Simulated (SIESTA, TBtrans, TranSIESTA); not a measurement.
# 13 atomic layers of Si(001), Si-terminated, between Fe(100) leads: electron transport, part 3 of 3

How much does the conductance of 13 atomic layers of Si(001), Si-terminated, between Fe(100) leads change when one lead's moments are turned? The current runs along the third cell vector; the first and last atoms are layers of the leads.

SIESTA 5.4.2, TranSIESTA 5.4.2 and TBtrans 5.4.2; LDA, numerical atomic orbitals (SZP), PseudoDojo norm-conserving files converted to PSML; Green functions with half-infinite leads (the session's first sound run).

So far, conductance (G₀): step 4 (transmission at zero bias, case parallel) 0.0146.

## 6. The junction at zero bias, case antiparallel

This step: LDA, numerical atomic orbitals (SZP), PseudoDojo norm-conserving files converted to PSML; open system by non-equilibrium Green functions (TranSIESTA 5.4.2).

System of this step: 13 atomic layers of Si(001), Si-terminated, between Fe(100) leads, antiparallel. The cell holds 47 atoms: 34 Fe and 13 Si. Its edges and angles: a = 4.002 Å, b = 4.002 Å, c = 41.567 Å, α = 90.0°, β = 90.0°, γ = 90.0°. Regions: left electrode layer, 12 atoms (12 Fe); scattering region, 23 atoms (10 Fe and 13 Si); right electrode layer, 12 atoms (12 Fe). The structure's axis is c.

Changed here: antiparallel.

DEV.fdf reads:

```
SystemLabel DEV
NumberOfAtoms 47
NumberOfSpecies 2
%block ChemicalSpeciesLabel
  1 26 Fe
  2 14 Si
%endblock ChemicalSpeciesLabel
LatticeConstant 1.0 Ang
%block LatticeVectors
  4.002224 0.000000 0.000000
  0.000000 4.002224 0.000000
  0.000000 0.000000 41.567281
%endblock LatticeVectors
AtomicCoordinatesFormat Ang
%block AtomicCoordinatesAndAtomicSpecies
  0.000000 0.000000 0.707500 1
  2.001112 2.001112 0.707500 1
  2.001112 0.000000 2.122500 1
  0.000000 2.001112 2.122500 1
  0.000000 0.000000 3.537500 1
  2.001112 2.001112 3.537500 1
  2.001112 0.000000 4.952500 1
  0.000000 2.001112 4.952500 1
  0.000000 0.000000 6.367500 1
  2.001112 2.001112 6.367500 1
  2.001112 0.000000 7.782500 1
  0.000000 2.001112 7.782500 1
  0.000000 0.000000 9.197500 1
  2.001112 2.001112 9.197500 1
  2.001112 0.000000 10.612500 1
  0.000000 2.001112 10.612500 1
  0.000000 0.000000 12.127640 2
  2.001112 0.000000 13.452390 2
  2.001112 2.001112 14.777140 2
  0.000000 2.001112 16.101890 2
  0.000000 0.000000 17.426640 2
  2.001112 0.000000 18.751390 2
  2.001112 2.001112 20.076140 2
  0.000000 2.001112 21.400890 2
  0.000000 0.000000 22.725640 2
  2.001112 0.000000 24.050390 2
  2.001112 2.001112 25.375140 2
  0.000000 2.001112 26.699890 2
  0.000000 0.000000 28.024640 2
  2.001112 0.000000 29.539781 1
  0.000000 2.001112 29.539781 1
  0.000000 0.000000 30.954781 1
  2.001112 2.001112 30.954781 1
  2.001112 0.000000 32.369781 1
  0.000000 2.001112 32.369781 1
  0.000000 0.000000 33.784781 1
  2.001112 2.001112 33.784781 1
  2.001112 0.000000 35.199781 1
  0.000000 2.001112 35.199781 1
  0.000000 0.000000 36.614781 1
  2.001112 2.001112 36.614781 1
  2.001112 0.000000 38.029781 1
  0.000000 2.001112 38.029781 1
  0.000000 0.000000 39.444781 1
  2.001112 2.001112 39.444781 1
  2.001112 0.000000 40.859781 1
  0.000000 2.001112 40.859781 1
%endblock AtomicCoordinatesAndAtomicSpecies
%block DM.InitSpin
  1 2.50
  2 2.50
  3 2.50
  4 2.50
  5 2.50
  6 2.50
  7 2.50
  8 2.50
  9 2.50
  10 2.50
  11 2.50
  12 2.50
  13 2.50
  14 2.50
  15 2.50
  16 2.50
  30 -2.50
  31 -2.50
  32 -2.50
  33 -2.50
  34 -2.50
  35 -2.50
  36 -2.50
  37 -2.50
  38 -2.50
  39 -2.50
  40 -2.50
  41 -2.50
  42 -2.50
  43 -2.50
  44 -2.50
  45 -2.50
  46 -2.50
  47 -2.50
%endblock DM.InitSpin
XC.Functional LDA
XC.Authors PW92
PAO.BasisSize SZP
PAO.EnergyShift 0.01 Ry
PAO.SplitNorm 0.15
Mesh.Cutoff 300 Ry
ElectronicTemperature 300 K
Spin polarized
MaxSCFIterations 200
SCF.MustConverge true
SCF.DM.Tolerance 0.002
SCF.H.Tolerance 0.03 eV
TS.SCF.DM.Tolerance 0.0001
TS.SCF.H.Tolerance 2.205e-04 Ry
SCF.Mixer.Method Pulay
SCF.Mixer.Weight 0.05
SCF.Mixer.History 10
WriteMullikenPop 1
%block kgrid.MonkhorstPack
  6 0 0 0.0
  0 6 0 0.0
  0 0 2 0.0
%endblock kgrid.MonkhorstPack
%block TS.Elecs
  Left
  Right
%endblock TS.Elecs
%block TS.Elec.Left
  HS ELEC.TSHS
  DM-init bulk
  chemical-potential Left
  semi-inf-direction -A3
  electrode-position 1
  bulk true
  Eta 0.0001 eV
  Out-of-core true
  tbt.Out-of-core false
%endblock TS.Elec.Left
%block TS.Elec.Right
  HS ELECR.TSHS
  DM-init bulk
  chemical-potential Right
  semi-inf-direction +A3
  electrode-position end -1
  bulk true
  Eta 0.0001 eV
  Out-of-core true
  tbt.Out-of-core false
%endblock TS.Elec.Right
%block TS.ChemPots
  Left
  Right
%endblock TS.ChemPots
%block TS.ChemPot.Left
  mu V/2
  contour.eq
    begin
      C-Left
      T-Left
    end
%endblock TS.ChemPot.Left
%block TS.Contour.C-Left
  part circle
  from -110.0 eV + V/2 to -10 kT + V/2
  points 40
  method g-legendre
%endblock TS.Contour.C-Left
%block TS.Contour.T-Left
  part tail
  from prev to inf
  points 10
  method g-fermi
%endblock TS.Contour.T-Left
%block TS.ChemPot.Right
  mu -V/2
  contour.eq
    begin
      C-Right
      T-Right
    end
%endblock TS.ChemPot.Right
%block TS.Contour.C-Right
  part circle
  from -110.0 eV - V/2 to -10 kT - V/2
  points 40
  method g-legendre
%endblock TS.Contour.C-Right
%block TS.Contour.T-Right
  part tail
  from prev to inf
  points 10
  method g-fermi
%endblock TS.Contour.T-Right
TS.Elecs.Neglect.Principal true
TS.Contours.Eq.Pole 2.5 eV
%block TS.Contours.nEq
  neq
%endblock TS.Contours.nEq
%block TS.Contour.nEq.neq
  part line
  from -|V|/2 - 5 kT to |V|/2 + 5 kT
  delta 0.02 eV
  method mid-rule
%endblock TS.Contour.nEq.neq
Diag.ParallelOverK true
SaveElectrostaticPotential true
DM.UseSaveDM true
SolutionMethod transiesta
TS.Voltage 0 eV
TS.SCF.dQ.Converge false
TS.Contours.nEq.Eta 0.005 eV
```

Command:

```sh
OMP_NUM_THREADS=1 mpirun -n 4 siesta DEV.fdf > antiparallel.scf0.out
```

It took 24 min on 4 MPI ranks of Arm Neoverse V1, shared host; peak memory 1.6 GiB.

This step gave:

| Property | Result |
| --- | --- |
| orbitals | 559 |
| excess charge of the open region | 0.0444 e |

Mulliken moment by element, in μB:

```csv
element,atoms,mean,spread (r.m.s.),least,largest
Fe,34,-0.13,2.12,-2.32,2.31
Si,13,0.00,0.06,-0.16,0.16
```

The atoms farthest from the mean of their element:

```csv
atom,"x, y, z (Å)",Mulliken moment (μB)
Fe16,"0.00, 2.00, 10.61",2.31
Fe15,"2.00, 0.00, 10.61",2.19
Fe13,"0.00, 0.00, 9.20",2.19
Fe12,"0.00, 2.00, 7.78",2.11
Fe11,"2.00, 0.00, 7.78",2.11
Fe1,"0.00, 0.00, 0.71",2.11
Fe3,"2.00, 0.00, 2.12",2.11
Fe2,"2.00, 2.00, 0.71",2.11
```

The open region is not held to a fixed charge; it ends 0.044 electron over neutrality, which can shift levels. The largest force on an atom between the electrode layers and over 3 Å from them is 2.4 eV/Å, so this geometry lies well off its minimum at this level.

## 7. Transmission at zero bias, case antiparallel

This step: LDA, numerical atomic orbitals (SZP), PseudoDojo norm-conserving files converted to PSML; open system by non-equilibrium Green functions (TBtrans 5.4.2).

TBT.fdf reads:

```
TS.Voltage 0 eV
%block TBT.k
  8 0 0 0.0
  0 8 0 0.0
  0 0 1 0.0
%endblock TBT.k
%block TBT.Contour.line
  from -1.02 eV to 1.02 eV
  delta 0.04 eV
  method mid-rule
%endblock TBT.Contour.line
TBT.T.Bulk true
TBT.DOS.Gf true
TBT.T.Eig 3
TBT.Elecs.Eta 0.0001 eV
%include DEV.fdf
```

Command:

```sh
OMP_NUM_THREADS=1 mpirun -n 4 tbtrans TBT.fdf > antiparallel.tbt0.out
```

The job ended after 6.4 min (4 MPI ranks; peak memory 0.28 GiB).

Numbers from this step:

| Quantity | Value |
| --- | --- |
| transmission of spin up | 0.006411 |
| transmission of spin down | 0.006347 |
| conductance | 0.007722 G₀ |
| conductance per area | 3.74e12 S/m² |

Each spin. The transmission by energy, zero at the Fermi level:

```csv
energy (eV),up,down
-1.000,0.123,0.123
-0.920,0.191,0.190
-0.800,0.115,0.113
-0.720,0.0502,0.0566
-0.640,0.0747,0.0740
-0.600,0.0619,0.0638
-0.520,0.0316,0.0315
-0.440,0.0182,0.0180
-0.320,0.00888,0.00886
-0.240,0.00859,0.00755
-0.160,0.0298,0.0292
-0.040,0.0106,0.0108
0.000,0.00641,0.00635
0.040,0.00563,0.00562
0.160,0.00596,0.00597
0.240,0.00653,0.00651
0.320,0.0219,0.0214
0.440,0.0288,0.0287
0.520,0.0102,0.0101
0.600,0.0109,0.0108
0.720,0.0217,0.0216
0.800,0.0481,0.0481
0.920,0.0551,0.0554
1.000,0.166,0.167
```

The conductance is 0.00772 G0, 0.53 times that of the case parallel. That is a thermal mean; T at the Fermi level itself gives 0.00638 G0. The largest eigenchannels at the Fermi level pass 0.0062, 0.0061, 1.7e-4 and 1.7e-4 (means over the transverse mesh). Per area that is a resistance of 0.268 Ω µm².

## 8. Magnetoresistance

This step: magnetoresistance from the two alignments (SIESTA post-processed).

The two alignments give the magnetoresistance, (G parallel − G antiparallel) / G antiparallel.

Numbers from this step:

```yaml
conductance_parallel: 0.01456 G₀
conductance_antiparallel: 0.007722 G₀
magnetoresistance: 88.56 %
```

## 9. Outcome

| Item | Value |
| --- | --- |
| conductance, parallel | 0.0146 G₀ |
| conductance, antiparallel | 0.00772 G₀ |
| magnetoresistance | 88.6 % |

What this shows: Turning one lead's moments takes the conductance from 0.0146 to 0.00772 G0, a magnetoresistance of (0.01456 − 0.007722) / 0.007722 = 88.6 %. In the case parallel the junction passes 0.53 % of what the lead's channels allow, which is tunnelling. Its spin polarisation (up − down)/(up + down) at the Fermi level is -5.9 %, and it runs from -51 to -5.9 % within 0.08 eV. The geometry stands as built, unrelaxed; at zero bias the first case bears forces up to 2.4 eV/Å on atoms away from the electrode layers. The transverse mesh and the energy step were not refined, so the conductance is not shown to be converged. TranSIESTA warns that the electrodes have fewer than the 20 k-points along the current that it recommends. The barrier is strained to the lead's lattice, with one termination and registry; semilocal functionals give it too small a gap. Moments are collinear throughout. Of the session's 8 records, 1 is not shown: repeated electrode runs and relaxations, cycles of the same form as earlier ones, some side tests of settings, or summaries that rest on unsound runs.

[Logs are printed without paths, hosts, clocks, repeated set-up lines and the standing remarks that a program may print on its own settings, such as how far it seeks lower states.]

[Hosts, paths, dates, database ids (printed as entryN), source tags and the programs' standing remarks are cut or masked in the printed files.]
